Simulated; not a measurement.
**Collinear magnetic orders of 1 ML Co on Ta(110), 2 substrate layers**

Wanted: the moments of 1 ML Co on Ta(110), 2 substrate layers and the energy of each order that was tried.

Main program and level: unnamed code; PBE; plane-wave spin-polarised DFT, collinear, PAW, self-consistent single point; PAW set soft_1.

Most raw output is cut from this account.

## Step 1: The starting structure

The cell holds 3 atoms: 2 Ta and 1 Co. Cell: a = 2.860 Å, b = 2.860 Å, c = 18.446 Å, α = 90.0°, β = 90.0°, γ = 109.5°. pseudomorphic film on the measured substrate lattice, hard-sphere layer spacings, unrelaxed, 14 A of vacuum. Vacuum lies along c.

## Step 2: Run 1 (ferro +)

A self-consistent run from these starting moments shows which magnetic state they lead to.

All moments start parallel, the simplest order.

Input file input.yaml:

```yaml
crystal:
  lattice:
    - [1.65128, -2.335263, 0.0]
    - [1.65128, 2.335263, 0.0]
    - [0.0, 0.0, 18.446173]
  atoms:
    - { symbol: Ta, position: [0.0, 0.0, 0.379482] }
    - { symbol: Ta, position: [0.5, 0.5, 0.506081] }
    - { symbol: Co, position: [0.0, 0.0, 0.620518], spin: 2.0 }
magnetization:
  spin_polarized: true
kpoints:
  mp_grid: { grid: [12, 12, 1] }
hamiltonian:
  xc: pbe
  pseudopotentials: { kind: paw, paw: { folder: soft_1 } }
scf:
  occupations: { method: fermi_dirac, width: 0.05 }
  lower_state_search: "off"
checkpoint:
  write: ground.run
  compress: false
  write_wavefunctions: false
  write_every: 100000
```

On the command line:

```console
$ dft run input.yaml --threads 4 --pin off --max-ram 8192MiB --backend cpu --events-out ev --progress --plain --runs-dir out
```

The job ended after 14 s (4 threads of Arm Neoverse V2, shared host; peak memory 0.53 GiB).

Site moment by atom:

```
atom  site moment (μB)
 Ta1              0.01
 Ta2             -0.04
 Co3              1.66
```

The run ends ferromagnetic, with moments up to 1.66 μB.

## Step 3: Order 2, typed as antiferro q=(1/2,1/2,0) +−

Wavevectors q are in fractions of the reciprocal vectors of the first cell as typed.

Now an order with opposed moments, at the same cutoff and smearing.

This order needs a doubled cell of 6 atoms.

input.yaml, the sections that differ from step 2:

```yaml
crystal:
  lattice:
    - [3.30256, -4.670526, 0.0]
    - [3.30256, 0.0, 0.0]
    - [0.0, 0.0, 18.446173]
  atoms:
    - { symbol: Ta, position: [0.0, 0.0, 0.379482] }
    - { symbol: Ta, position: [0.5, 0.0, 0.379482] }
    - { symbol: Ta, position: [0.0, 0.5, 0.506081] }
    - { symbol: Ta, position: [0.5, 0.5, 0.506081] }
    - { symbol: Co, position: [0.0, 0.0, 0.620518], spin: 2.0 }
    - { symbol: Co, position: [0.5, 0.0, 0.620518], spin: -2.0 }
kpoints:
  mp_grid: { grid: [6, 12, 1] }
# magnetization, hamiltonian, scf, checkpoint: as in step 2
```

Run time: 13 s. Hardware: 4 threads; peak memory 0.87 GiB; 48 s of CPU time.

Site moment by atom:

```
atom  site moment (μB)
 Ta1             -0.03
 Ta2              0.03
 Ta3             -0.09
 Ta4              0.09
 Co5              1.55
 Co6             -1.55
```

The run ends antiferromagnetic, with moments up to 1.55 μB, 29.7 meV an atom above the first run in free energy.

## Step 4: Start 3: antiferro q=(0,1/2,0) +−

This order needs a doubled cell of 6 atoms.

This run holds the same structure in another cell (a 5.720 → 2.860 Å, b 3.303 → 5.720 Å, γ 54.7 → 109.5°).

input.yaml, the sections that differ from step 3:

```yaml
crystal:
  lattice:
    - [1.65128, -2.335263, 0.0]
    - [3.30256, 4.670526, 0.0]
    - [0.0, 0.0, 18.446173]
  atoms:
    - { symbol: Ta, position: [0.0, 0.0, 0.379482] }
    - { symbol: Ta, position: [0.0, 0.5, 0.379482] }
    - { symbol: Ta, position: [0.5, 0.25, 0.506081] }
    - { symbol: Ta, position: [0.5, 0.75, 0.506081] }
    - { symbol: Co, position: [0.0, 0.0, 0.620518], spin: 2.0 }
    - { symbol: Co, position: [0.0, 0.5, 0.620518], spin: -2.0 }
kpoints:
  mp_grid: { grid: [12, 6, 1] }
# magnetization, hamiltonian, scf, checkpoint: as in step 3
```

The job ended after 17 s (4 threads; peak memory 1 GiB).

Site moment by atom:

```
atom  site moment (μB)
 Ta1             -0.05
 Ta2              0.05
 Ta3              0.00
 Ta4              0.00
 Co5              1.60
 Co6             -1.60
```

The run ends antiferromagnetic, with moments up to 1.60 μB, 22.0 meV an atom above the first run in free energy.

## Step 5: The states side by side

Lowest of the starts tried; no proof of the ground state. Ranking, by row:

```
               typed order        final state  order kept  energy over the lowest (meV an atom)  energy (meV a magnetic atom)  largest moment (μB)  net moment (μB a cell)  atoms
                   ferro +      ferromagnetic         yes                                     0                             0                1.659                   1.492      3
  antiferro q=(0,1/2,0) +-  antiferromagnetic         yes                                 22.04                         66.12                1.604                       0      6
antiferro q=(1/2,1/2,0) +-  antiferromagnetic         yes                                 29.74                         89.23                1.553                       0      6
```

## Step 6: Do the couplings give these energies?

Couplings from a run on the lowest state (constrained moments), the nearest shells, then any above a tenth of the largest J:

```
 pair  distance (Å)  mean J (meV)  range within the shell (meV)
Co–Co          2.86          9.42                             0
Co–Co          3.30        -0.908                             0
Co–Co          4.67          1.59                             0
Co–Co          5.48          2.13                             0
Co–Co          5.72          1.63                             0
Co–Co          6.61        -0.346                             0
Co–Co          7.20         0.451                             0
```

With E = −Σ J e·e over ordered pairs, summed pair by pair out to 8.09 Å, the orders cost (meV a magnetic atom):

```
               typed order  self-consistent  from the couplings
                   ferro +              0.0                 0.0
  antiferro q=(0,1/2,0) +-             66.1                54.9
antiferro q=(1/2,1/2,0) +-             89.2                96.0
```

## Step 7: Summary of results

- lowest state found: ferromagnetic (typed ferro +)
- largest site moment in that state: 1.66 μB
- net moment a cell in that state: 1.49 μB
- next state: antiferromagnetic, 66.1 meV a magnetic atom higher

What this shows: Of the runs that finished, the ferromagnetic state from the start «ferro +» lies lowest, with moments up to 1.66 μB, 66 meV a magnetic atom below the next, an antiferromagnetic state. The couplings rank the orders as the self-consistent runs do; the largest miss is 11.2 meV, on an order at 66.1 meV.

Caveats: Only free energies at a smearing of 0.05 eV are compared; with states at the Fermi level the differences shift at zero width. Only 3 distinct collinear end states were compared; further patterns, canted and longer-period orders are not in the ranking. The program's own search for lower states was off in the run that this rests on.

[Logs and program files are shortened in this print: banners, set-up blocks, solver, clock and traceback lines can be left out without a mark of their own.]

[Logs are printed without paths, hosts, clocks, repeated set-up lines and the standing remarks that a program may print on its own settings, such as how far it seeks lower states.]

[Hosts, paths, dates, database ids (printed as entryN), source tags and the programs' standing remarks are cut or masked in the printed files.]

[Where a cell is said to come from a database of computed structures, the database is the Materials Project.]
